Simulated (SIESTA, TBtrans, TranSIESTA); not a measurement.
**Transport through Ir(111) with the stacking steps - + -**

Aim: how much does the transmission of Ir(111) with the stacking steps - + - hang on the level of theory, and what does each level cost? The current runs along the third cell vector; the first and last atoms are layers of the leads.

Method: PBE, numerical atomic orbitals (DZP), PseudoDojo norm-conserving files converted to PSML; other levels are named step by step, in the first sound run; inputs show where later runs differ, in SIESTA 5.4.2, TranSIESTA 5.4.2 and TBtrans 5.4.2.

## Step 1: The starting structure

The cell holds 16 atoms: 16 Ir. Its edges and angles: a = 2.737 Å, b = 2.737 Å, c = 35.750 Å, α = 90.0°, β = 90.0°, γ = 60.0°. Regions: left electrode layer, 3 atoms (3 Ir); scattering region, 10 atoms (10 Ir); right electrode layer, 3 atoms (3 Ir). The structure's axis is c.

As a file:

```cif
data_structure
_symmetry_space_group_name_H-M 'P 1'
_symmetry_Int_Tables_number 1
_cell_length_a 2.7365
_cell_length_b 2.7365
_cell_length_c 35.7495
_cell_angle_alpha 90.000
_cell_angle_beta 90.000
_cell_angle_gamma 60.000
_cell_volume 231.84
loop_
_atom_site_label
_atom_site_type_symbol
_atom_site_fract_x
_atom_site_fract_y
_atom_site_fract_z
_atom_site_occupancy
Ir1 Ir 0.00000 0.00000 0.03125 1
Ir2 Ir 0.33333 0.33333 0.09375 1
Ir3 Ir 0.66667 0.66667 0.15625 1
Ir4 Ir 0.00000 0.00000 0.21875 1
Ir5 Ir 0.33333 0.33333 0.28125 1
Ir6 Ir 0.66667 0.66667 0.34375 1
Ir7 Ir 0.33333 0.33333 0.40625 1
Ir8 Ir 0.66667 0.66667 0.46875 1
Ir9 Ir 0.33333 0.33333 0.53125 1
Ir10 Ir 0.66667 0.66667 0.59375 1
Ir11 Ir 0.00000 0.00000 0.65625 1
Ir12 Ir 0.33333 0.33333 0.71875 1
Ir13 Ir 0.66667 0.66667 0.78125 1
Ir14 Ir 0.00000 0.00000 0.84375 1
Ir15 Ir 0.33333 0.33333 0.90625 1
Ir16 Ir 0.66667 0.66667 0.96875 1
```

## Step 2: One principal layer of the lead

First the electrode alone: a periodic run of one principal layer, saved for the self-energies. Its Fermi level is the reference for all that follows.

ELEC.fdf reads:

```
SystemLabel ELEC
NumberOfAtoms 3
NumberOfSpecies 1
%block ChemicalSpeciesLabel
  1 77 Ir
%endblock ChemicalSpeciesLabel
LatticeConstant 1.0 Ang
%block LatticeVectors
  2.736503 0.000000 0.000000
  1.368252 2.369881 0.000000
  0.000000 0.000000 6.703037
%endblock LatticeVectors
AtomicCoordinatesFormat Ang
%block AtomicCoordinatesAndAtomicSpecies
  0.000000 0.000000 1.117173 1
  1.368252 0.789960 3.351518 1
  2.736503 1.579921 5.585864 1
%endblock AtomicCoordinatesAndAtomicSpecies
XC.Functional GGA
XC.Authors PBE
PAO.BasisSize DZP
PAO.EnergyShift 0.01 Ry
PAO.SplitNorm 0.15
Mesh.Cutoff 300 Ry
ElectronicTemperature 300 K
Spin non-polarized
MaxSCFIterations 200
SCF.MustConverge true
SCF.DM.Tolerance 0.0001
SCF.H.Tolerance 0.001 eV
SCF.Mixer.Method Pulay
SCF.Mixer.Weight 0.05
SCF.Mixer.History 10
WriteMullikenPop 1
%block kgrid.MonkhorstPack
  10 0 0 0.0
  0 10 0 0.0
  0 0 14 0.0
%endblock kgrid.MonkhorstPack
Diag.ParallelOverK true
TS.HS.Save true
TS.DE.Save true
```

Started as:

```console
$ OMP_NUM_THREADS=1 mpirun -n 4 siesta ELEC.fdf > dzp.lead.out
```

Output:

```text
[set-up: chosen lines alone; mixer, timer, moment and ruler lines and repeats of a warning are left out throughout]
                           *  WELCOME TO SIESTA  *
reinit: Reading from file ELEC.fdf
reinit: System Label: ELEC
Semicore shell(s) with  8 electrons included in the valence for Ir
%block PAO.Basis                 # Define Basis set
# WARNING: This information might be incomplete!
Ir                    5                    # Species label, number of l-shells
 n=5   0   1                         # n, l, Nzeta
   2.552
   1.000
 n=6   0   2                         # n, l, Nzeta
   5.960      4.325
   1.000      1.000
 n=5   1   1                         # n, l, Nzeta
   3.009
   1.000
 n=6   1   1                         # n, l, Nzeta
   5.960
   1.000
 n=5   2   2                         # n, l, Nzeta
   4.830      3.273
   1.000      1.000
%endblock PAO.Basis
siesta: System type = bulk
initatomlists: Number of atoms, orbitals, and projectors:      3    57    96
redata: Spin configuration                          = none
redata: Mesh Cutoff                                 =   300.0000 Ry
redata: Max. number of SCF Iter                     =      200
Total number of electrons:    51.000000
siesta: k-grid: Number of k-points = 760
Attempting to read DM from file... Failed...
InitMesh: MESH = 30 x 30 x 72 = 64800
InitMesh: Mesh cutoff (required, used) =   300.000   318.877 Ry
[...]
iscf     Eharris(eV)        E_KS(eV)     FreeEng(eV)     dDmax    Ef(eV) dHmax(eV)
   scf:    1    -9450.890556    -9392.293867    -9392.298752  1.847895  0.755101  8.622790
   scf:    2    -9394.086833    -9393.201112    -9393.206111  0.062303  0.562540  7.822397
   scf:    3    -9399.392249    -9397.331845    -9397.338547  0.584366 -1.341195  0.091643
   scf:    4    -9397.335403    -9397.334639    -9397.341278  0.014755 -1.286039  0.225988
   scf:    5    -9397.340208    -9397.337570    -9397.344208  0.020800 -1.313720  0.012367
   scf:    6    -9397.337230    -9397.337438    -9397.344041  0.002280 -1.304071  0.050246
   scf:    7    -9397.337673    -9397.337591    -9397.344213  0.003571 -1.316808  0.007224
   scf:    8    -9397.337596    -9397.337593    -9397.344212  0.000196 -1.317236  0.006413
   scf:    9    -9397.337593    -9397.337593    -9397.344214  0.000697 -1.319376  0.000790
mix: Pulay -- inversion failed, > SVD [rank/size] 4 / 8
   scf:   10    -9397.337593    -9397.337593    -9397.344214  0.000107 -1.318980  0.002190
   scf:   11    -9397.337593    -9397.337593    -9397.344214  0.000058 -1.319153  0.001757
   scf:   12    -9397.337593    -9397.337593    -9397.344214  0.000137 -1.319542  0.000893
   scf:   13    -9397.337592    -9397.337593    -9397.344214  0.000099 -1.319856  0.000010
SCF Convergence by DM+H criterion
max |DM_out - DM_in|         :     0.0000986492
max |H_out - H_in|      (eV) :     0.0000102169
SCF cycle converged after 13 iterations
[...]
siesta: E_KS(eV) =            -9397.3376
[...]
Max    0.000011    constrained
[...]
siesta: Final energy (eV):
siesta:  Band Struct. =   -1629.778564
siesta:       Kinetic =    2622.055575
siesta:       Hartree =    1211.945550
siesta:         Edftu =       0.000000
siesta:       Eso     =       0.000000
siesta:    Ext. field =       0.000000
siesta:         Exch. =   -1671.471693
siesta:         Corr. =    -111.625447
siesta:     Bulk bias =       0.000000
siesta:   Exch.-corr. =   -1783.097141
siesta:  Ion-electron =   -5404.592903
siesta:       Ion-ion =   -6043.648674
siesta:       Ekinion =       0.000000
siesta: D3 dispersion =       0.000000
siesta:         Total =   -9397.337593
siesta:         Fermi =      -1.319856
[...]
WARNING: BASIS_ENTHALPY and BASIS_HARRIS_ENTHALPY files are deprecated. They will be removed in future releases.
[...]
Mulliken Atomic Populations:
Atom #   charge [q] valence [e]  Species
     1     0.000000   17.000000  Ir
     2    -0.000000   17.000000  Ir
     3     0.000000   17.000000  Ir
--------------------
 Total    -0.000000
[...]
Job completed
Job completed
```

It took 16 s on 4 MPI ranks of Arm Neoverse V1, shared host; peak memory 0.66 GiB.

This step gave:

- free energy: -9397.3442 eV
- Fermi energy: -1.320 eV
- orbitals: 57
- largest coupling past the next principal layer: 0 eV

SIESTA lists orbital radii in bohr. The longest on the lead's atoms, 5.96 bohr, is 3.15 Å, so two such orbitals overlap up to 6.31 Å; the nearest atoms of layers two apart are 9.08 Å apart. The projectors of the pseudopotentials let the Hamiltonian reach a little farther than the overlap.

A principal layer may touch only the next one. The stored Hamiltonian has no element past the next layer.

## Step 3: Self-consistent junction, 0 V, case PBE, DZP

This step: PBE, numerical atomic orbitals (DZP), PseudoDojo norm-conserving files converted to PSML; open system by non-equilibrium Green functions (TranSIESTA 5.4.2).

Now the junction itself. A periodic cycle gives a start, then the density is found from Green functions with open boundaries, summed on a complex contour that starts below the deepest valence shell.

DEV.fdf reads:

```
SystemLabel DEV
NumberOfAtoms 16
NumberOfSpecies 1
%block ChemicalSpeciesLabel
  1 77 Ir
%endblock ChemicalSpeciesLabel
LatticeConstant 1.0 Ang
%block LatticeVectors
  2.736503 0.000000 0.000000
  1.368252 2.369881 0.000000
  0.000000 0.000000 35.749529
%endblock LatticeVectors
AtomicCoordinatesFormat Ang
%block AtomicCoordinatesAndAtomicSpecies
  0.000000 0.000000 1.117173 1
  1.368252 0.789960 3.351518 1
  2.736503 1.579921 5.585864 1
  0.000000 0.000000 7.820209 1
  1.368252 0.789960 10.054555 1
  2.736503 1.579921 12.288900 1
  1.368252 0.789960 14.523246 1
  2.736503 1.579921 16.757592 1
  1.368252 0.789960 18.991937 1
  2.736503 1.579921 21.226283 1
  0.000000 0.000000 23.460628 1
  1.368252 0.789960 25.694974 1
  2.736503 1.579921 27.929319 1
  0.000000 0.000000 30.163665 1
  1.368252 0.789960 32.398010 1
  2.736503 1.579921 34.632356 1
%endblock AtomicCoordinatesAndAtomicSpecies
XC.Functional GGA
XC.Authors PBE
PAO.BasisSize DZP
PAO.EnergyShift 0.01 Ry
PAO.SplitNorm 0.15
Mesh.Cutoff 300 Ry
ElectronicTemperature 300 K
Spin non-polarized
MaxSCFIterations 200
SCF.MustConverge true
SCF.DM.Tolerance 0.002
SCF.H.Tolerance 0.03 eV
TS.SCF.DM.Tolerance 0.0001
TS.SCF.H.Tolerance 2.205e-04 Ry
SCF.Mixer.Method Pulay
SCF.Mixer.Weight 0.05
SCF.Mixer.History 10
WriteMullikenPop 1
%block kgrid.MonkhorstPack
  10 0 0 0.0
  0 10 0 0.0
  0 0 2 0.0
%endblock kgrid.MonkhorstPack
%block TS.Elecs
  Left
  Right
%endblock TS.Elecs
%block TS.Elec.Left
  HS ELEC.TSHS
  DM-init bulk
  chemical-potential Left
  semi-inf-direction -A3
  electrode-position 1
  bulk true
  Eta 0.0001 eV
  Out-of-core true
  tbt.Out-of-core false
%endblock TS.Elec.Left
%block TS.Elec.Right
  HS ELEC.TSHS
  DM-init bulk
  chemical-potential Right
  semi-inf-direction +A3
  electrode-position end -1
  bulk true
  Eta 0.0001 eV
  Out-of-core true
  tbt.Out-of-core false
%endblock TS.Elec.Right
%block TS.ChemPots
  Left
  Right
%endblock TS.ChemPots
%block TS.ChemPot.Left
  mu V/2
  contour.eq
    begin
      C-Left
      T-Left
    end
%endblock TS.ChemPot.Left
%block TS.Contour.C-Left
  part circle
  from -120.0 eV + V/2 to -10 kT + V/2
  points 40
  method g-legendre
%endblock TS.Contour.C-Left
%block TS.Contour.T-Left
  part tail
  from prev to inf
  points 10
  method g-fermi
%endblock TS.Contour.T-Left
%block TS.ChemPot.Right
  mu -V/2
  contour.eq
    begin
      C-Right
      T-Right
    end
%endblock TS.ChemPot.Right
%block TS.Contour.C-Right
  part circle
  from -120.0 eV - V/2 to -10 kT - V/2
  points 40
  method g-legendre
%endblock TS.Contour.C-Right
%block TS.Contour.T-Right
  part tail
  from prev to inf
  points 10
  method g-fermi
%endblock TS.Contour.T-Right
TS.Elecs.Neglect.Principal true
TS.Contours.Eq.Pole 2.5 eV
%block TS.Contours.nEq
  neq
%endblock TS.Contours.nEq
%block TS.Contour.nEq.neq
  part line
  from -|V|/2 - 5 kT to |V|/2 + 5 kT
  delta 0.02 eV
  method mid-rule
%endblock TS.Contour.nEq.neq
Diag.ParallelOverK true
SaveElectrostaticPotential true
DM.UseSaveDM true
SolutionMethod transiesta
TS.Voltage 0 eV
TS.SCF.dQ.Converge false
TS.Contours.nEq.Eta 0.005 eV
```

Started as:

```console
$ OMP_NUM_THREADS=1 mpirun -n 4 siesta DEV.fdf > dzp.scf0.out
```

Output:

```text
[set-up: chosen lines alone; mixer, timer, moment and ruler lines and repeats of a warning are left out throughout]
                           *  WELCOME TO SIESTA  *
reinit: Reading from file DEV.fdf
reinit: System Label: DEV
Semicore shell(s) with  8 electrons included in the valence for Ir
# WARNING: This information might be incomplete!
siesta: System type = bulk
initatomlists: Number of atoms, orbitals, and projectors:     16   304   512
redata: Spin configuration                          = none
redata: Mesh Cutoff                                 =   300.0000 Ry
redata: Max. number of SCF Iter                     =      200
Total number of electrons:   272.000000
siesta: k-grid: Number of k-points = 116
Electrode: Left has very few k-points in the semi-infinite direction, at least 20 is recommended.
ts: Voltage                                         =    0.0000 Volts
ts: Electronic temperature                          =  300.000000 K
ts: Solution method                                 =    BTD
ts:           >> Electrodes <<
ts: >> Left
ts:   Semi-infinite direction for electrode         = negative wrt. E3
ts:   Chemical shift                                =    0.000000 eV
ts:   Electronic temperature                        =  300.000000 K
ts:   Bulk H, S in electrode region                 =    T
ts: >> Right
ts:   Semi-infinite direction for electrode         = positive wrt. E3
ts:   Chemical shift                                =    0.000000 eV
ts:   Electronic temperature                        =  300.000000 K
ts:   Bulk H, S in electrode region                 =    T
ts:            >> Residual contour <<
ts:    Number of poles                              =   16
ts:          >> Equilibrium contour <<
 Left principal cell is perfect!
 Right principal cell is perfect!
Attempting to read DM, EDM from TSDE file... Failed...
Attempting to read DM from file... Failed...
transiesta: Initialization run using siesta
InitMesh: MESH = 30 x 30 x 384 = 345600
InitMesh: Mesh cutoff (required, used) =   300.000   318.877 Ry
[...]
iscf     Eharris(eV)        E_KS(eV)     FreeEng(eV)     dDmax    Ef(eV) dHmax(eV)
   scf:    1   -50387.446142   -50086.348544   -50086.378625  1.848953  0.798150 55.449879
   scf:    2   -44961.565198   -48445.557552   -48445.594280  0.545963 -0.673883775.638830
   scf:    3   -49671.906005   -50074.426362   -50074.460670  0.573650  0.602880 97.827014
   scf:    4   -50068.288016   -50071.456395   -50071.490045  0.009967  0.592090105.296661
   scf:    5   -50035.369751   -50098.803749   -50098.836402  0.414898 -1.721784 75.603634
   scf:    6   -50118.320755   -50110.094829   -50110.130063  0.195514 -2.644978 56.521670
   scf:    7   -50112.901105   -50111.529891   -50111.565072  0.002954 -2.635319 51.726079
   scf:    8   -50111.691619   -50111.610890   -50111.646066  0.000227 -2.634331 51.422513
   scf:    9   -50117.873158   -50115.006012   -50115.041099  0.008312 -2.609413 37.544665
   scf:   10   -50120.026441   -50118.702253   -50118.737746  0.017724 -2.560346  8.086501
   scf:   11   -50115.451885   -50118.006311   -50118.042748  0.014619 -2.521794 18.032416
   scf:   12   -50118.903633   -50118.887703   -50118.923546  0.009883 -2.552915  0.327082
   scf:   13   -50118.807346   -50118.864217   -50118.900379  0.007126 -2.559765  3.596843
   scf:   14   -50118.905554   -50118.896765   -50118.932991  0.003139 -2.572726  0.546910
   scf:   15   -50118.897681   -50118.897321   -50118.933505  0.001218 -2.567129  0.352975
   scf:   16   -50118.897373   -50118.897354   -50118.933571  0.001047 -2.571198  0.316423
   scf:   17   -50118.897623   -50118.897623   -50118.933836  0.000464 -2.572616  0.011050
SCF Convergence by DM+H criterion
max |DM_out - DM_in|         :     0.0004642283
max |H_out - H_in|      (eV) :     0.0110502184
SCF cycle converged after 17 iterations
[...]
*  WELCOME TO TRANSIESTA  *
[...]
transiesta: Initializing bulk DM in electrodes.
[...]
transiesta: Charge distribution, target =    272.00000
Total charge                  [Q]  :    271.99846
Device                        [D]  :    169.50699
Left                          [E1] :    50.50633
Left                 / device [C1] :     0.49174
Right                         [E2] :    50.50633
Right                / device [C2] :     0.49341
Other                         [O]  :      0.49367
Excess charge                [dQ]  : -1.53739E-03
ts-q:         D        E1        C1        E2        C2         dQ
ts-q:   169.373    50.506     0.479    50.506     0.504 -0.138E+00
[...]
iscf     Eharris(eV)        E_KS(eV)     FreeEng(eV)     dDmax    Ef(eV) dHmax(eV)
ts-scf:    1   -56304.977277   -56306.258500   -56306.258500  0.007719 -2.572616  7.657176
ts-q:   172.924    50.506     0.648    50.506     0.496  0.357E+01
ts-scf:    2   -55525.500541   -56175.222545   -56175.222545  0.179050 -2.572616225.237935
ts-q:   169.463    50.506     0.525    50.506     0.481 -0.245E-01
ts-scf:    3   -56280.171732   -56306.609824   -56306.609824  0.180640 -2.572616  7.909842
ts-q:   169.510    50.506     0.505    50.506     0.498  0.194E-01
ts-scf:    4   -56306.778809   -56306.871444   -56306.871444  0.011789 -2.572616  4.420726
ts-q:   169.512    50.506     0.494    50.506     0.492  0.371E-02
ts-scf:    5   -56306.284423   -56306.661048   -56306.661048  0.007051 -2.572616  1.379447
ts-q:   169.511    50.506     0.494    50.506     0.496  0.731E-02
ts-scf:    6   -56306.835412   -56306.748984   -56306.748984  0.002468 -2.572616  0.446377
ts-q:   169.507    50.506     0.494    50.506     0.496  0.302E-02
ts-scf:    7   -56306.717510   -56306.736079   -56306.736079  0.000708 -2.572616  0.150858
ts-q:   169.506    50.506     0.493    50.506     0.495  0.313E-03
ts-scf:    8   -56306.687965   -56306.713810   -56306.713810  0.000433 -2.572616  0.025380
ts-q:   169.506    50.506     0.494    50.506     0.495  0.469E-03
ts-scf:    9   -56306.722323   -56306.717969   -56306.717969  0.000110 -2.572616  0.015922
ts-q:   169.506    50.506     0.494    50.506     0.494  0.976E-03
ts-scf:   10   -56306.720039   -56306.718689   -56306.718689  0.000123 -2.572616  0.047617
ts-q:   169.506    50.506     0.494    50.506     0.494  0.624E-03
ts-scf:   11   -56306.721093   -56306.720117   -56306.720117  0.000115 -2.572616  0.016125
ts-q:   169.506    50.506     0.494    50.506     0.494  0.639E-03
ts-scf:   12   -56306.741685   -56306.730893   -56306.730893  0.000274 -2.572616  0.003974
ts-q:   169.506    50.506     0.494    50.506     0.495  0.676E-03
ts-scf:   13   -56306.738645   -56306.734745   -56306.734745  0.000091 -2.572616  0.001526
SCF Convergence by DM+H criterion
max |DM_out - DM_in|         :     0.0000909701
max |H_out - H_in|      (eV) :     0.0015257241
     Q(TS) - Q(dev)          :     0.0006761606
SCF cycle converged after 13 iterations
[...]
siesta: E_KS(eV) =           -50118.9172
[...]
Max    0.266341    constrained
[...]
Max    0.160547    constrained
[...]
transiesta: Charge distribution, target =    272.00000
Total charge                  [Q]  :    272.00068
Device                        [D]  :    169.50590
Left                          [E1] :    50.50633
Left                 / device [C1] :     0.49387
Right                         [E2] :    50.50633
Right                / device [C2] :     0.49458
Other                         [O]  :      0.49367
Excess charge                [dQ]  :  6.76161E-04
[...]
siesta: Final energy (eV):
siesta:  Band Struct. =   -9039.957882
siesta:       Kinetic =   13985.411485
siesta:       Hartree =    6116.118386
siesta:         Edftu =       0.000000
siesta:       Eso     =       0.000000
siesta:    Ext. field =       0.000000
siesta:         Exch. =   -8914.605926
siesta:         Corr. =    -595.345644
siesta:     Bulk bias =       0.000000
siesta:   Exch.-corr. =   -9509.951570
siesta:  Ion-electron =  -28478.092738
siesta:       Ion-ion =  -32232.402752
siesta:       Ekinion =       0.000000
siesta: D3 dispersion =       0.000000
siesta:         Total =  -50118.917190
ts:         E-dN  =       0.000000
ts:     Band Stru =   -5650.539341
ts:       Kinetic =    8752.034444
ts:      Ion-elec =  -29432.533252
ts:         Total =  -56306.734745
siesta:         Fermi =      -2.572616
siesta: Atomic forces (eV/Ang):
siesta:      1    0.000000   -0.000000    0.000293
siesta:      2   -0.000003    0.000003    0.022328
siesta:      3   -0.000000   -0.000005    0.229205
siesta:      4   -0.000001   -0.000001    0.067471
siesta:      5   -0.000002    0.000004   -0.084845
siesta:      6   -0.000018   -0.000016   -0.160474
siesta:      7    0.000007    0.000010    0.132803
siesta:      8   -0.000007   -0.000010   -0.132848
siesta:      9    0.000018    0.000016    0.160547
siesta:     10    0.000002   -0.000003    0.085375
siesta:     11    0.000001    0.000001   -0.091100
siesta:     12   -0.000002    0.000004    0.014268
siesta:     13    0.000001   -0.000004    0.042221
siesta:     14    0.000004    0.000002   -0.266341
siesta:     15   -0.000003    0.000003   -0.018755
siesta:     16    0.000003   -0.000003   -0.000188
siesta: ----------------------------------------
siesta:    Tot    0.000001    0.000000   -0.000040
[...]
WARNING: BASIS_ENTHALPY and BASIS_HARRIS_ENTHALPY files are deprecated. They will be removed in future releases.
[...]
Mulliken Atomic Populations:
Atom #   charge [q] valence [e]  Species
     1     0.000000   17.000000  Ir
     2    -0.000009   17.000009  Ir
     3    -0.000092   17.000092  Ir
     4    -0.000050   17.000050  Ir
     5     0.008686   16.991314  Ir
     6    -0.008039   17.008039  Ir
     7    -0.000800   17.000800  Ir
     8    -0.000793   17.000793  Ir
     9    -0.008059   17.008059  Ir
    10     0.008726   16.991274  Ir
    11     0.000432   16.999568  Ir
    12    -0.000609   17.000609  Ir
    13     0.000384   16.999616  Ir
    14    -0.000454   17.000454  Ir
    15     0.000000   17.000000  Ir
    16     0.000000   17.000000  Ir
--------------------
 Total    -0.000676
[...]
Job completed
Job completed
```

It took 2.4 min on 4 MPI ranks; peak memory 0.97 GiB.

This step gave:

- orbitals: 304
- excess charge of the open region: 6.76e-4 e

The open region is not held to a fixed charge; it ends 6.8e-4 electron over neutrality, which is small.

(Part 1 of 3 ends here.)

[Logs are printed without paths, hosts, clocks, repeated set-up lines and the standing remarks that a program may print on its own settings, such as how far it seeks lower states.]

[Hosts, paths, dates, database ids (printed as entryN), source tags and the programs' standing remarks are cut or masked in the printed files.]

[The hand estimate by Mott's formula is printed only where it lies within 25 % of the full integral.]
